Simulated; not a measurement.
# MgO (001) on TiC(001): work function and capacitance, part 5 of 6

Wanted: Δφ, ε and EOT of MgO (001) on TiC(001).

Plane-wave DFT, LDA, built-in PAW.

So far. Step 11 (Field on, atoms free, 12 atoms, units 2, field 0.1 V/Å): The dipole is 0.127 e·Å. Step 12 (Relaxing in the field, 12 atoms, units 2, field -0.1 …): The dipole is -0.00385 e·Å.

## (13) Film on the metal, relaxed, 14 atoms, units 3

System of this step: 3 units of MgO (001) on TiC(001). The cell holds 14 atoms: 4 Ti, 4 C, 3 Mg and 3 O. Its edges and angles: a = 2.977 Å, b = 2.977 Å, c = 31.226 Å, α = 90.0°, β = 90.0°, γ = 90.0°. Regions: metal, 8 atoms (4 Ti and 4 C); film, 6 atoms (3 Mg and 3 O). Vacuum lies along c.

The next thickness, treated alike, to see whether the work function has settled and what the added layers screen.

Input file input.yaml:

```yaml
crystal:
  lattice:
    - [2.97691955, 0.0, 0.0]
    - [0.0, 2.97691955, 0.0]
    - [0.0, 0.0, 31.2256870949]
  atoms:
    - { symbol: Ti, position: [0.5, 0.5, 0.2882242422] }
    - { symbol: C, position: [0.0, 0.0, 0.2882242422] }
    - { symbol: Ti, position: [0.0, 0.0, 0.3591347405] }
    - { symbol: C, position: [0.5, 0.5, 0.3591347405] }
    - { symbol: Ti, position: [0.5, 0.5, 0.4300452388] }
    - { symbol: C, position: [0.0, 0.0, 0.4300452388] }
    - { symbol: Ti, position: [0.0, 0.0, 0.5009557371] }
    - { symbol: C, position: [0.5, 0.5, 0.5009557371] }
    - { symbol: Mg, position: [0.5, 0.5, 0.5769508623] }
    - { symbol: O, position: [0.0, 0.0, 0.5769508623] }
    - { symbol: Mg, position: [0.0, 0.0, 0.64436331] }
    - { symbol: O, position: [0.5, 0.5, 0.64436331] }
    - { symbol: Mg, position: [0.5, 0.5, 0.7117757578] }
    - { symbol: O, position: [0.0, 0.0, 0.7117757578] }
kpoints:
  mp_grid: { grid: [12, 12, 1] }
hamiltonian:
  xc: lda
scf:
  occupations: { method: fermi_dirac, width: 0.1 }
  convergence: { dr2_threshold: 1.0e-09 }
efield:
  axis: 3
  dipole_correction: true
  ramp_position: 0.97
  ramp_width: 0.06
relax:
  f_tol: 0.005
  max_steps: 90
  constraints: [{ sites: [0, 1, 2, 3] }]
output:
  write_potential: true
  write_density: true
  volumetric_format: npy
```

On the command line:

```bash
dft run input.yaml --threads 8 --pin off --max-ram 12288MiB --backend cpu --events-out ev --progress --plain --runs-dir out
```

Numbers of over 12 decimals in the logs are rounded to 6 here.

Log:

```text
[...]
Crystal: 14 atoms, lattice volume = 276.724 Å³
Basis set: ecut = 420 eV, 5237 PW (Γ)
Bands: 70, of which v1, the nominal top of the filled ones, is band 56 counted from 1 (55 counted from 0)
Symmetry: 8 space group operations
[...]
k-points: 28 of 144
[...]
- { symbol: C, position: [0, 0.0, 0.427456] }
    - { symbol: Ti, position: [0, 0.0, 0.495674] }
    - { symbol: C, position: [0.5, 0.5, 0.496120] }
    - { symbol: Mg, position: [0.5, 0.5, 0.566810] }
    - { symbol: O, position: [0, 0.0, 0.566861] }
    - { symbol: Mg, position: [0, 0.0, 0.633165] }
    - { symbol: O, position: [0.5, 0.5, 0.632943] }
    - { symbol: Mg, position: [0.5, 0.5, 0.698578] }
    - { symbol: O, position: [0, 0.0, 0.699905] }
[key lines of the parts left out:]
SCF converged after 8 iterations
Free energy (F): -18158.350606 eV
Fermi energy:    4.371603 eV
Dipole field:    D = 0.040909 V/Å  (p = 0.062561 e·Å, saw-weighted, corrected)
Work function:   Φ+ = 3.0964 eV   Φ− = 4.3738 eV
```

Wall time 36 s (8 threads of Arm Neoverse V2, shared host); peak memory 1.3 GiB.

Step by step:

```tsv
step	energy less that of the first step (eV)	largest force component (eV/Å)
1	0.0000	0.5551
2	-0.1347	0.1942
3	-0.1822	0.1656
4	-0.1852	0.0616
5	-0.1857	0.0027
```

Forces are held to the 8 operations that the run works with; a distortion that breaks them can't arise in this run.

The atoms that moved most (Å):

```tsv
atom	dx	dy	dz	length
Mg13	0.000	0.000	-0.412	0.412
O14	0.000	0.000	-0.371	0.371
O12	0.000	0.000	-0.357	0.357
Mg11	0.000	0.000	-0.350	0.350
Mg9	0.000	0.000	-0.317	0.317
O10	0.000	0.000	-0.315	0.315
Ti7	0.000	0.000	-0.165	0.165
C8	0.000	0.000	-0.151	0.151
```

The relaxation took 5 steps and lowered the energy by 0.19 eV; the largest force on the free atoms ends at 0.0027 eV/Å.

The work function is now 3.10 eV, -1.62 eV from the bare metal.

## (14) Single point, 14 atoms, units 3, field 0.1 V/Å

Input file input.yaml:

```yaml
crystal:
  lattice:
    - [2.97691955, 0.0, 0.0]
    - [0.0, 2.97691955, 0.0]
    - [0.0, 0.0, 31.2256870949]
  atoms:
    - { symbol: Ti, position: [0.5, 0.5, 0.2882242422] }
    - { symbol: C, position: [0.0, 0.0, 0.2882242422] }
    - { symbol: Ti, position: [0.0, 0.0, 0.3591347405] }
    - { symbol: C, position: [0.5, 0.5, 0.3591347405] }
    - { symbol: Ti, position: [0.5, 0.5, 0.4273499283] }
    - { symbol: C, position: [0.0, 0.0, 0.4274555692] }
    - { symbol: Ti, position: [0.0, 0.0, 0.4956738429] }
    - { symbol: C, position: [0.5, 0.5, 0.4961197688] }
    - { symbol: Mg, position: [0.5, 0.5, 0.5668102896] }
    - { symbol: O, position: [0.0, 0.0, 0.5668614905] }
    - { symbol: Mg, position: [0.0, 0.0, 0.6331652938] }
    - { symbol: O, position: [0.5, 0.5, 0.6329432151] }
    - { symbol: Mg, position: [0.5, 0.5, 0.6985776966] }
    - { symbol: O, position: [0.0, 0.0, 0.6999049172] }
kpoints:
  mp_grid: { grid: [12, 12, 1] }
hamiltonian:
  xc: lda
scf:
  occupations: { method: fermi_dirac, width: 0.1 }
  convergence: { dr2_threshold: 1.0e-10 }
efield:
  axis: 3
  dipole_correction: true
  ramp_position: 0.97
  ramp_width: 0.06
  amplitude: 0.1
output:
  write_potential: true
  write_density: true
  volumetric_format: npy
```

Log:

```text
[...]
Crystal: 14 atoms, lattice volume = 276.724 Å³
Basis set: ecut = 420 eV, 5237 PW (Γ)
Bands: 70, of which v1, the nominal top of the filled ones, is band 56 counted from 1 (55 counted from 0)
Symmetry: 8 space group operations
[...]
k-points: 28 of 144
[...]
k-point 0: bands = [... 52 lower, 4.2908, 4.3554, 4.3554, 4.6645, 4.8021, 4.8021, 5.7920, 5.8422, ... 10 higher]
  k-point 1: bands = [... 52 lower, 3.9836, 4.1929, 4.4523, 4.6718, 4.8344, 4.9572, 5.0372, 5.6525, ... 10 higher]
  k-point 2: bands = [... 52 lower, 3.3677, 3.4488, 3.6581, 3.9164, 5.2680, 5.3972, 5.4483, 5.7648, ... 10 higher]
  k-point 27: bands = [... 52 lower, 3.5582, 3.5582, 3.6709, 3.9803, 3.9803, 4.3874, 5.7935, 5.7935, ... 10 higher]
[key lines of the parts left out:]
SCF converged after 18 iterations
Free energy (F): -18158.360256 eV
Fermi energy:    4.288618 eV
Dipole field:    D = 0.085297 V/Å  (p = 0.130442 e·Å, saw-weighted, corrected)
```

The job ended after 16 s (8 threads; peak memory 1.4 GiB; 2.1 min of CPU time).

The dipole is 0.130 e·Å.

## (15) Single point, 14 atoms, units 3, field -0.1 V/Å

Edit input.yaml of step 14 so:

```diff
@@ -32,3 +32,3 @@
   ramp_width: 0.06
-  amplitude: 0.1
+  amplitude: -0.1
 output:
```

Log:

```text
[...]
Crystal: 14 atoms, lattice volume = 276.724 Å³
Basis set: ecut = 420 eV, 5237 PW (Γ)
Bands: 70, of which v1, the nominal top of the filled ones, is band 56 counted from 1 (55 counted from 0)
Symmetry: 8 space group operations
[...]
k-points: 28 of 144
[...]
k-point 0: bands = [... 52 lower, 4.4543, 4.5189, 4.5189, 4.8287, 4.9686, 4.9686, 5.5703, 6.0009, ... 10 higher]
  k-point 1: bands = [... 52 lower, 4.1476, 4.3567, 4.6167, 4.8358, 4.9968, 5.1224, 5.2098, 5.7143, ... 10 higher]
  k-point 2: bands = [... 52 lower, 3.5322, 3.6092, 3.8186, 4.0856, 5.4324, 5.5696, 5.6259, 5.9284, ... 10 higher]
  k-point 27: bands = [... 52 lower, 3.7154, 3.7154, 3.8260, 4.1468, 4.1468, 4.5650, 5.9582, 5.9582, ... 10 higher]
[key lines of the parts left out:]
SCF converged after 21 iterations
Free energy (F): -18158.347742 eV
Fermi energy:    4.453288 eV
Dipole field:    D = -0.003468 V/Å  (p = -0.005303 e·Å, saw-weighted, corrected)
```

It took 18 s on 8 threads; peak memory 1.4 GiB; 2.3 min of CPU time.

The dipole is -0.00530 e·Å.

## (16) Relaxing in the field, 14 atoms, units 3, field 0.1 V/Å

The same pair of relaxations in the field for this thickness.

Edit input.yaml of step 15 so:

```diff
@@ -32,3 +32,7 @@
   ramp_width: 0.06
-  amplitude: -0.1
+  amplitude: 0.1
+relax:
+  f_tol: 0.001
+  max_steps: 60
+  constraints: [{ sites: [0, 1, 2, 3] }]
 output:
```

Log:

```text
[...]
Crystal: 14 atoms, lattice volume = 276.724 Å³
Basis set: ecut = 420 eV, 5237 PW (Γ)
Bands: 70, of which v1, the nominal top of the filled ones, is band 56 counted from 1 (55 counted from 0)
Symmetry: 8 space group operations
[...]
k-points: 28 of 144
[...]
- { symbol: Ti, position: [0.5, 0.5, 0.427355] }
    - { symbol: C, position: [0, 0.0, 0.427441] }
    - { symbol: Ti, position: [0, 0.0, 0.495699] }
    - { symbol: C, position: [0.5, 0.5, 0.496095] }
    - { symbol: Mg, position: [0.5, 0.5, 0.566798] }
    - { symbol: O, position: [0, 0.0, 0.566746] }
    - { symbol: Mg, position: [0, 0.0, 0.633145] }
    - { symbol: O, position: [0.5, 0.5, 0.632827] }
    - { symbol: Mg, position: [0.5, 0.5, 0.698569] }
    - { symbol: O, position: [0, 0.0, 0.699749] }
[key lines of the parts left out:]
SCF converged after 6 iterations
Free energy (F): -18158.360589 eV
Fermi energy:    4.338838 eV
Dipole field:    D = 0.089636 V/Å  (p = 0.137078 e·Å, saw-weighted, corrected)
```

The job ended after 34 s (8 threads; peak memory 1.3 GiB).

The relaxation took 5 steps and lowered the energy by 3.3e-4 eV; the largest force on the free atoms ends at 8.7e-5 eV/Å.

The dipole is 0.137 e·Å.

## (17) Relaxing in the field, 14 atoms, units 3, field -0.1 V/Å

The opposite sign, again from the field-free geometry; the difference of the two cancels what relaxes without a field.

Edit input.yaml of step 16 so:

```diff
@@ -32,3 +32,3 @@
   ramp_width: 0.06
-  amplitude: 0.1
+  amplitude: -0.1
 relax:
```

Log:

```text
[...]
Crystal: 14 atoms, lattice volume = 276.724 Å³
Basis set: ecut = 420 eV, 5237 PW (Γ)
Bands: 70, of which v1, the nominal top of the filled ones, is band 56 counted from 1 (55 counted from 0)
Symmetry: 8 space group operations
[...]
k-points: 28 of 144
[...]
- { symbol: Ti, position: [0.5, 0.5, 0.427335] }
    - { symbol: C, position: [0, 0.0, 0.427462] }
    - { symbol: Ti, position: [0, 0.0, 0.495631] }
    - { symbol: C, position: [0.5, 0.5, 0.496128] }
    - { symbol: Mg, position: [0.5, 0.5, 0.566773] }
    - { symbol: O, position: [0, 0.0, 0.566939] }
    - { symbol: Mg, position: [0, 0.0, 0.633130] }
    - { symbol: O, position: [0.5, 0.5, 0.633004] }
    - { symbol: Mg, position: [0.5, 0.5, 0.698529] }
    - { symbol: O, position: [0, 0.0, 0.699997] }
[key lines of the parts left out:]
SCF converged after 6 iterations
Free energy (F): -18158.348075 eV
Fermi energy:    4.402781 eV
Dipole field:    D = -0.007790 V/Å  (p = -0.011913 e·Å, saw-weighted, corrected)
```

Wall time 32 s (8 threads); peak memory 1.3 GiB; 4.1 min of CPU time.

The relaxation took 4 steps and lowered the energy by 3.3e-4 eV; the largest force on the free atoms ends at 9.3e-4 eV/Å.

The dipole is -0.0119 e·Å.

## (18) Film on the metal, relaxed, 18 atoms, units 5

System of this step: 5 units of MgO (001) on TiC(001). The cell holds 18 atoms: 4 Ti, 4 C, 5 Mg and 5 O. Cell: a = 2.977 Å, b = 2.977 Å, c = 35.436 Å, α = 90.0°, β = 90.0°, γ = 90.0°. Regions: metal, 8 atoms (4 Ti and 4 C); film, 10 atoms (5 Mg and 5 O). Vacuum lies along c.

The next thickness, treated alike, to see whether the work function has settled and what the added layers screen.

Input file input.yaml:

```yaml
crystal:
  lattice:
    - [2.97691955, 0.0, 0.0]
    - [0.0, 2.97691955, 0.0]
    - [0.0, 0.0, 35.4356870949]
  atoms:
    - { symbol: Ti, position: [0.5, 0.5, 0.2539812471] }
    - { symbol: C, position: [0.0, 0.0, 0.2539812471] }
    - { symbol: Ti, position: [0.0, 0.0, 0.3164670972] }
    - { symbol: C, position: [0.5, 0.5, 0.3164670972] }
    - { symbol: Ti, position: [0.5, 0.5, 0.3789529473] }
    - { symbol: C, position: [0.0, 0.0, 0.3789529473] }
    - { symbol: Ti, position: [0.0, 0.0, 0.4414387974] }
    - { symbol: C, position: [0.5, 0.5, 0.4414387974] }
    - { symbol: Mg, position: [0.5, 0.5, 0.5084051862] }
    - { symbol: O, position: [0.0, 0.0, 0.5084051862] }
    - { symbol: Mg, position: [0.0, 0.0, 0.5678085779] }
    - { symbol: O, position: [0.5, 0.5, 0.5678085779] }
    - { symbol: Mg, position: [0.5, 0.5, 0.6272119695] }
    - { symbol: O, position: [0.0, 0.0, 0.6272119695] }
    - { symbol: Mg, position: [0.0, 0.0, 0.6866153612] }
    - { symbol: O, position: [0.5, 0.5, 0.6866153612] }
    - { symbol: Mg, position: [0.5, 0.5, 0.7460187529] }
    - { symbol: O, position: [0.0, 0.0, 0.7460187529] }
kpoints:
  mp_grid: { grid: [12, 12, 1] }
hamiltonian:
  xc: lda
scf:
  occupations: { method: fermi_dirac, width: 0.1 }
  convergence: { dr2_threshold: 1.0e-09 }
efield:
  axis: 3
  dipole_correction: true
  ramp_position: 0.97
  ramp_width: 0.06
relax:
  f_tol: 0.005
  max_steps: 90
  constraints: [{ sites: [0, 1, 2, 3] }]
output:
  write_potential: true
  write_density: true
  volumetric_format: npy
```

Log:

```text
[...]
Crystal: 18 atoms, lattice volume = 314.033 Å³
Basis set: ecut = 420 eV, 5931 PW (Γ)
Bands: 90, of which v1, the nominal top of the filled ones, is band 72 counted from 1 (71 counted from 0)
Symmetry: 8 space group operations
[...]
k-points: 28 of 144
[...]
- { symbol: O, position: [0, 0.0, 0.499468] }
    - { symbol: Mg, position: [0, 0.0, 0.557783] }
    - { symbol: O, position: [0.5, 0.5, 0.557794] }
    - { symbol: Mg, position: [0.5, 0.5, 0.616045] }
    - { symbol: O, position: [0, 0.0, 0.616078] }
    - { symbol: Mg, position: [0, 0.0, 0.674448] }
    - { symbol: O, position: [0.5, 0.5, 0.674239] }
    - { symbol: Mg, position: [0.5, 0.5, 0.732071] }
    - { symbol: O, position: [0, 0.0, 0.733244] }
[key lines of the parts left out:]
SCF converged after 6 iterations
Free energy (F): -23078.469650 eV
Fermi energy:    5.061658 eV
Dipole field:    D = 0.036159 V/Å  (p = 0.062752 e·Å, saw-weighted, corrected)
Work function:   Φ+ = 3.0933 eV   Φ− = 4.3746 eV
```

The job ended after 66 s (8 threads; peak memory 1.7 GiB).

Step by step:

```tsv
step	energy less that of the first step (eV)	largest force component (eV/Å)
1	0.0000	0.5581
2	-0.1317	0.1890
3	-0.1901	0.1163
4	-0.1989	0.0569
5	-0.1992	0.0095
6	-0.1992	0.0002
```

Forces are held to the 8 operations that the run works with; a distortion that breaks them can't arise in this run.

The atoms that moved most (Å):

```tsv
atom	dx	dy	dz	length
Mg17	0.000	0.000	-0.494	0.494
O18	0.000	0.000	-0.453	0.453
O16	0.000	0.000	-0.439	0.439
Mg15	0.000	0.000	-0.431	0.431
Mg13	0.000	0.000	-0.396	0.396
O14	0.000	0.000	-0.395	0.395
Mg11	0.000	0.000	-0.355	0.355
O12	0.000	0.000	-0.355	0.355
```

Running mean over 2.214 and then 2.105 Å of the planar mean; the ramp of the sawtooth is left out. The electron's electrostatic potential energy less the Fermi level by z:

z (Å), electron's electrostatic potential energy less the Fermi level (eV) and a bar from the least value:
```
        4       4.37 ##############################
        5       4.36 ##############################
        6       4.19 ##############################
        7       2.32 #########################
        8      -2.92 ##############
        9      -7.49 ###
       10      -8.50 #
       11      -8.73 #
       12      -9.04 
       13      -9.04 
       14      -8.97 
       15      -8.81 #
       16      -8.10 ##
       17      -7.36 ####
       18      -7.41 ####
       19      -7.52 ###
       20      -7.56 ###
       21      -7.55 ###
       22      -7.56 ###
       23      -7.55 ###
       24      -7.59 ###
       25      -7.53 ###
       26      -6.37 ######
       27      -2.24 ###############
       28       1.86 ########################
       29       3.02 ###########################
       30       3.09 ###########################
       31       3.09 ###########################
       32       3.09 ###########################
```

The relaxation took 6 steps and lowered the energy by 0.20 eV; the largest force on the free atoms ends at 2.5e-4 eV/Å.

By hand: a sheet of dipoles makes a step −p/(ε₀A) in the electron's potential. With e/ε₀ = 180.95 V·Å, p = 0.06275 e·Å and A = 8.86 Å², that is −180.95 × (0.06275) / 8.86 = -1.281 eV, and the two vacuum levels of the run differ by -1.281 eV.

The work function is now 3.09 eV, -1.63 eV from the bare metal.

## (19) Single point, 18 atoms, units 5, field 0.1 V/Å

Input file input.yaml:

```yaml
crystal:
  lattice:
    - [2.97691955, 0.0, 0.0]
    - [0.0, 2.97691955, 0.0]
    - [0.0, 0.0, 35.4356870949]
  atoms:
    - { symbol: Ti, position: [0.5, 0.5, 0.2539812471] }
    - { symbol: C, position: [0.0, 0.0, 0.2539812471] }
    - { symbol: Ti, position: [0.0, 0.0, 0.3164670972] }
    - { symbol: C, position: [0.5, 0.5, 0.3164670972] }
    - { symbol: Ti, position: [0.5, 0.5, 0.3765700773] }
    - { symbol: C, position: [0.0, 0.0, 0.3766624847] }
    - { symbol: Ti, position: [0.0, 0.0, 0.4367656053] }
    - { symbol: C, position: [0.5, 0.5, 0.4371649133] }
    - { symbol: Mg, position: [0.5, 0.5, 0.4994527623] }
    - { symbol: O, position: [0.0, 0.0, 0.4994684143] }
    - { symbol: Mg, position: [0.0, 0.0, 0.5577834482] }
    - { symbol: O, position: [0.5, 0.5, 0.5577935728] }
    - { symbol: Mg, position: [0.5, 0.5, 0.6160454255] }
    - { symbol: O, position: [0.0, 0.0, 0.616078404] }
    - { symbol: Mg, position: [0.0, 0.0, 0.6744483379] }
    - { symbol: O, position: [0.5, 0.5, 0.6742387742] }
    - { symbol: Mg, position: [0.5, 0.5, 0.7320705706] }
    - { symbol: O, position: [0.0, 0.0, 0.7332436606] }
kpoints:
  mp_grid: { grid: [12, 12, 1] }
hamiltonian:
  xc: lda
scf:
  occupations: { method: fermi_dirac, width: 0.1 }
  convergence: { dr2_threshold: 1.0e-10 }
efield:
  axis: 3
  dipole_correction: true
  ramp_position: 0.97
  ramp_width: 0.06
  amplitude: 0.1
output:
  write_potential: true
  write_density: true
  volumetric_format: npy
```

Log:

```text
[...]
Crystal: 18 atoms, lattice volume = 314.033 Å³
Basis set: ecut = 420 eV, 5931 PW (Γ)
Bands: 90, of which v1, the nominal top of the filled ones, is band 72 counted from 1 (71 counted from 0)
Symmetry: 8 space group operations
[...]
k-points: 28 of 144
[...]
k-point 0: bands = [... 68 lower, 4.9251, 4.9902, 4.9902, 5.3000, 5.4373, 5.4373, 6.4769, 6.4769, ... 14 higher]
  k-point 1: bands = [... 68 lower, 4.6184, 4.8279, 5.0874, 5.3065, 5.4696, 5.5922, 5.6725, 6.2939, ... 14 higher]
  k-point 2: bands = [... 68 lower, 4.0028, 4.0836, 4.2930, 4.5514, 5.9027, 6.0324, 6.0835, 6.3998, ... 14 higher]
  k-point 27: bands = [... 68 lower, 4.1930, 4.1930, 4.3060, 4.6152, 4.6152, 5.0228, 6.4294, 6.4294, ... 14 higher]
[key lines of the parts left out:]
SCF converged after 23 iterations
Free energy (F): -23078.480006 eV
Fermi energy:    4.923584 eV
Dipole field:    D = 0.083197 V/Å  (p = 0.144385 e·Å, saw-weighted, corrected)
```

Wall time 29 s (8 threads); peak memory 1.8 GiB; 3.7 min of CPU time.

The dipole is 0.144 e·Å.

## (20) Atoms held, 18 atoms, units 5, field -0.1 V/Å

Edit input.yaml of step 19 so:

```diff
@@ -36,3 +36,3 @@
   ramp_width: 0.06
-  amplitude: 0.1
+  amplitude: -0.1
 output:
```

Log:

```text
[...]
Crystal: 18 atoms, lattice volume = 314.033 Å³
Basis set: ecut = 420 eV, 5931 PW (Γ)
Bands: 90, of which v1, the nominal top of the filled ones, is band 72 counted from 1 (71 counted from 0)
Symmetry: 8 space group operations
[...]
k-points: 28 of 144
[...]
k-point 0: bands = [... 68 lower, 5.1992, 5.2642, 5.2642, 5.5748, 5.7143, 5.7143, 6.1881, 6.7460, ... 14 higher]
  k-point 1: bands = [... 68 lower, 4.8930, 5.1023, 5.3624, 5.5811, 5.7427, 5.8679, 5.9560, 6.3523, ... 14 higher]
  k-point 2: bands = [... 68 lower, 4.2778, 4.3545, 4.5641, 4.8312, 6.1777, 6.3156, 6.3717, 6.6740, ... 14 higher]
  k-point 27: bands = [... 68 lower, 4.4605, 4.4605, 4.5715, 4.8923, 4.8923, 5.3110, 6.7046, 6.7046, ... 14 higher]
[key lines of the parts left out:]
SCF converged after 19 iterations
Free energy (F): -23078.467456 eV
Fermi energy:    5.198806 eV
Dipole field:    D = -0.010871 V/Å  (p = -0.018865 e·Å, saw-weighted, corrected)
```

Run time: 26 s. Hardware: 8 threads; peak memory 1.8 GiB; 3.4 min of CPU time.

The dipole is -0.0189 e·Å.

(Part 5 of 6 ends here.)

[Logs are printed without paths, hosts, clocks, repeated set-up lines and the standing remarks that a program may print on its own settings, such as how far it seeks lower states.]

[Hosts, paths, dates, database ids (printed as entryN), source tags and the programs' standing remarks are cut or masked in the printed files.]

[Maps of the electrostatic potential energy from the program leave out the sawtooth potential of an applied field or a dipole correction, so their vacuum need not be flat; planar profiles and work functions include it.]
